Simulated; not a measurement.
**Ti (model cell, started as body-centred cubic): phonons and vibrational spectra**

It takes space group Im-3m (No. 229, cubic). The conventional cell has a = 3.209 Å, b = 3.209 Å, c = 3.209 Å, α = 90.00°, β = 90.00°, γ = 90.00°. Nearest to Ti lie 8 Ti at 2.78 Å.

```
Ti
1.0
    -1.60430    1.60430    1.60430
     1.60430   -1.60430    1.60430
     1.60430    1.60430   -1.60430
Ti
1
Direct
  0.00000 0.00000 0.00000
```

```yaml
method: DFT PBEsol, scalar-relativistic, plane waves, PAW; PAW set soft_1
program: unnamed code
settings: cutoff 420 eV, 20×20×20 k-mesh, 4×4×4 q-mesh, Methfessel-Paxton occupations, smearing width 0.2 eV, PAW set soft 1
cost: 1 run, 2.3 min in all on 4 threads of Arm Neoverse V1, shared host (the runs of this entry)
notes: This is not the structure that Ti takes at ambient pressure and room temperature (hexagonal, No. 194); it is a model or a phase of other conditions. The program’s warnings: vibrations at or below zero. With no gap, or one that is small against the smearing, the frequencies hang on the k mesh and the smearing, most of all near Kohn anomalies. The PAW files were made for PBE and serve the other functionals too. The starting cell was built on a prototype and not taken from a measurement, so the phase need not exist. These are harmonic frequencies at zero temperature: anharmonic shifts, linewidths and thermal expansion are left out.
space_group_within_0p01_a: Im-3m
volume_per_atom: 16.5 Å³
electronic_character: no gap on this mesh
lowest_mode_on_the_q_mesh_acoustic_modes_at_gamma_apart: -164 cm⁻¹
highest_frequency_on_the_path_or_at_a_solved_wavevector: 224 cm⁻¹
imaginary_modes_on_the_4x4x4_q_mesh: yes
```

Modes are clearly imaginary (beyond 10i cm⁻¹) at 4 of the 8 irreducible wavevectors, most at q = (0, 0, -0.5) (163.8i cm⁻¹), so this structure is not a minimum of the energy. With no gap, or one that is small against the smearing, the frequencies hang on the k mesh and the smearing, most of all near Kohn anomalies.

[Logs are printed without paths, hosts, clocks, repeated set-up lines and the standing remarks that a program may print on its own settings, such as how far it seeks lower states.]

[Hosts, paths, dates, database ids (printed as entryN), source tags and the programs' standing remarks are cut or masked in the printed files.]
